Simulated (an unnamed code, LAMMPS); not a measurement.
# A ladder of settings on Ca2+ FSI- in a fluorinated ether (TTE) and sulfolane at 330 K (167 atoms), part 2 of 2

Aim: see how far forces, energy, pressure and gap of Ca2+ FSI- in a fluorinated ether (TTE) and sulfolane at 330 K (167 atoms) move when the settings change, and what each change costs. A setting counts as converged where the r.m.s. difference of forces stays under 1 % of the r.m.s. force.

unnamed code; Kohn-Sham DFT, PBE+D3(BJ), PAW (set soft_2), plane waves.

The cell: 32 F, 35 C, 29 O, 52 H, 13 S, 4 N and 2 Ca. The network of contacts between molecules at the start is that of the classical potential that made the cell. The density was typed from a rule of thumb and may lie off the real one at this temperature. Only the Γ point is sampled in the main run, in a cell whose shortest periodic width is 13 Å.

So far. Step 8 (Accuracy high): Forces differ from the reference by 0.011 meV/Å r.m.s., 0.0012 % of their size, well within a tolerance of 1 %. Step 9 (Functional r2SCAN+D3(BJ) (500 eV)): Forces differ from the reference by 258 meV/Å r.m.s., 27 % of their size; the pressure by -2.5 GPa and the gap by +0.56 eV. It took 2.1 min and 11 cycles; the reference's time can't be set against it, since the two runs asked for unlike analyses.

### Step 11. The reference in detail (continued)

Valence density in the bc plane at fractional x = 0.277, with atoms of F and C and H and O and S within 0.2 Å of it. It is the smooth field of the valence electrons, not physical close to the nuclei.

Ten steps, logarithmic in the rise over the least value, from '0' (0.00 × 1e0 e/Å³) to '9' (9.87 × 1e0 e/Å³), each cell a mean:
```
0002356665323332000000002466653453210
0001234565547985200000002466554542100
0000012345558996200000001233333332100
1000001234444553100000000000011111000
0000012455542110000000000000111110000
0122123556654200000002331111356531000
2566433344564200000014653223588852000
4788643322221000000024565333578741001
2566446774200000000013565422334320000
0122247996200000000123565421222210000
0000125764100000000134566532234431000
0000001211000000000123456543334431000
0000000111100001000001235554211110000
0000001354321222110000123554200000000
0000001356544555310000012453100000000
0000001356666665420000000111000000000
0000001245554565410000000000000000000
0000000123222355310000000000000000000
0000000000000122100000000000000000000
0000000000000000000000000000000000000
0000000123210000000000000000010000000
0000002588731000000000000001222111100
0000013699841000000000000012343333210
0001234566521000000000001233444554321
```
Columns run along b (13.0 Å), rows up along c (13.0 Å). Atoms in or near the plane, at fractional coordinates: F at (0.20, 0.60), F at (0.37, 0.90), C at (0.20, 0.97), F at (0.24, 0.07), H at (0.31, 0.73), O at (0.82, 0.71), H at (0.85, 0.53), H at (0.70, 0.40), H at (0.60, 0.72), C at (0.26, 0.34), C at (0.38, 0.35), H at (0.23, 0.41), S at (0.82, 0.97).

Mean intrinsic-atomic-orbital charges: C -0.10, Ca +1.73, F -0.33, H +0.20, N -1.02, O -0.85 e.

### Step 12. Structure statistics

These statistics describe the geometry on which the runs were made.

Density 1.59 g/cm³, 13.09 Å³ an atom.

g(r), total and by pair (bins of 0.2 Å):

```
r (Å)  total   H-H    H-C   H-F   H-O   H-S   H-N
 1.00   1.53  0.00  11.75  0.00  0.00  0.00  0.00
 1.20   1.21  0.00   9.00  0.00  0.00  0.00  0.00
 1.40   1.94  0.00   0.00  0.00  0.00  0.00  0.00
 1.60   0.91  0.69   0.00  0.00  0.00  0.00  0.00
 1.80   0.62  3.98   0.00  0.31  0.17  0.00  0.00
 2.00   0.34  0.00   1.23  1.04  0.41  0.00  0.00
 2.20   1.31  0.80   5.88  0.76  0.49  1.03  0.00
 2.40   1.57  2.78   0.35  0.46  1.18  3.67  0.00
 2.60   1.54  2.80   1.20  1.07  1.54  0.00  0.60
 2.80   0.90  0.99   0.73  1.13  1.27  0.99  0.00
 3.00   0.77  1.42   0.57  0.93  0.64  1.00  0.00
 3.20   0.77  0.44   1.10  0.93  1.19  0.38  0.79
 3.40   0.92  0.51   1.33  1.05  1.40  0.67  0.72
 3.60   0.80  0.98   0.78  0.44  0.71  1.59  0.65
 3.80   0.92  1.47   0.71  0.54  0.43  1.78  0.28
 4.00   0.95  1.21   0.81  0.88  0.72  0.88  0.77
 4.20   0.83  1.27   0.65  0.66  1.12  0.43  0.24
 4.40   0.94  1.12   0.59  0.70  0.78  0.60  0.64
 4.60   1.04  0.94   0.93  1.16  1.23  0.78  1.38
 4.80   0.97  0.76   1.00  0.98  0.83  0.56  0.55
 5.00   0.98  0.88   1.17  0.87  1.04  0.78  0.66
 5.20   1.03  0.93   0.95  1.14  0.89  0.76  1.40
 5.40   0.95  0.88   0.84  1.02  0.87  0.88  1.00
 5.60   1.07  1.10   1.06  1.08  0.95  1.35  1.33
 5.80   1.04  1.09   0.98  0.92  1.01  1.22  0.74
 6.00   1.04  0.91   1.17  1.15  1.15  1.15  0.24
 6.20   1.02  1.21   1.17  1.00  1.02  0.97  1.31
 6.40   1.06  1.04   1.21  1.18  0.96  0.82  1.23
```

Local excerpt of 18 atoms (numbers count through the whole input) about S131, which bears the longest force; x, y, z are measured from there.

```
 atom      x      y      z  distance (Å)  intrinsic-atomic-orbital charge (e)     Fx     Fy  Fz (eV/Å)
 S131   0.00   0.00   0.00          0.00                                 2.32  -4.04   0.25      -1.38
 O133  -0.62   0.87  -0.99          1.46                                -0.85   0.73   0.04       1.60
 O132  -0.82  -0.30   1.21          1.49                                -0.91   1.24   0.40      -0.74
 N130   1.52   0.23   0.17          1.55                                -1.02   0.76   1.10       0.44
 F134  -0.01  -1.39  -0.83          1.62                                -0.51  -0.60  -0.44       0.09
 S135   2.23  -1.06   0.64          2.55                                 2.42   1.63  -0.76       1.61
 O137   1.45  -1.91   1.49          2.83                                -0.93  -0.54  -0.52       0.86
 F138   2.38  -1.86  -0.67          3.09                                -0.47   0.43  -0.97      -1.32
Ca166  -0.71  -1.78   3.22          3.75                                 1.72  -0.26  -0.39      -0.22
 O115  -0.72  -3.43   1.37          3.77                                -0.95   0.18   1.42       0.61
  H35   1.98  -0.58  -3.17          3.79                                 0.21   0.28  -0.26      -0.10
   F1  -3.41   1.01   1.35          3.81                                -0.27  -0.41  -0.56       1.43
  H15  -2.80   2.54   0.48          3.81                                 0.23   0.21   1.55      -0.36
  H62  -3.60  -1.19  -0.55          3.83                                 0.21  -0.50  -0.44      -0.07
  F49  -0.07   1.30  -3.62          3.85                                -0.27  -0.04   0.47      -0.48
 O136   3.59  -0.91   1.07          3.86                                -0.92   0.81   0.94      -0.21
  F24  -0.09  -1.13  -3.74          3.91                                -0.28  -0.26  -0.14      -0.38
  H54  -0.65   2.86  -2.64          3.95                                 0.21  -0.82   0.57       1.68
```

### Step 13. Summary of results

* free energy per atom: -411.9992 eV/atom
* pressure: 1.874 GPa
* r.m.s. force component: 0.9686 eV/Å
* gap (highest filled to lowest empty level): 4.927 eV
* wall time of the 7 DFT runs: 18 min

What this shows: Tightening the reference moves its forces by 0.36 % with a cutoff of 500 eV, 0.036 % with the k-mesh 2×2×2 and 0.0012 % with the preset high at the same cutoff, within the tolerance. Of the other numerical variants, cutoff 300 eV (10 %) lies over 1 %. Among the changes of functional, dispersion, potentials or spin set against this reference, functional r2SCAN+D3(BJ) (500 eV) moves the forces most, by 258 meV/Å r.m.s. (27 %).

Between filled and empty levels lie 4.93 eV (at Γ alone); a semilocal functional tends to put such gaps too low. In a disordered cell it changes from sample to sample and from frame to frame.

Caveats: The force components of 0.97 eV/Å r.m.s. come partly from thermal motion and partly from the difference between the classical potential and DFT, above all in bond lengths inside molecules. The pressure of 1.9 GPa is that of one thermal frame, in which the classical model's bond lengths enter as well as the volume, without the kinetic term and with the strain of bonds inside molecules.

Wall times in the study that this comes from, which may hold more runs than are used here (Ca2H52C35S13N4O29F32, 167 atoms), on shared hosts:

| program | run | level | k-mesh | cutoff | hardware | runs | wall time |
| --- | --- | --- | --- | --- | --- | --- | --- |
| unnamed code | SCF and DOS | PBE+D3(BJ) | 1×1×1 | 420 eV | 4 threads of Arm Neoverse V2 | 2 | 50 to 60 s each |
| unnamed code | SCF and DOS | PBE+D3(BJ) | 1×1×1 | 500 eV | 4 threads of Arm Neoverse V2 | 1 | 60 s |
| unnamed code | SCF and DOS | BLYP+D3(BJ) | 1×1×1 | 420 eV | 4 threads of Arm Neoverse V2 | 1 | 76 s |
| unnamed code | SCF and DOS (altered settings) | PBE+D3(BJ) | 1×1×1 | 300 eV | 4 threads of Arm Neoverse V2 | 1 | 31 s |
| unnamed code | SCF and DOS | PBE+D3(BJ) | 2×2×2 | 420 eV | 4 threads of Arm Neoverse V2 | 1 | 11 min |
| unnamed code | SCF and DOS | r2SCAN+D3(BJ) | 1×1×1 | 500 eV | 4 threads of Arm Neoverse V2 | 1 | 2.1 min |

[Logs are printed without paths, hosts, clocks, repeated set-up lines and the standing remarks that a program may print on its own settings, such as how far it seeks lower states.]

[Hosts, paths, dates, database ids (printed as entryN), source tags and the programs' standing remarks are cut or masked in the printed files.]
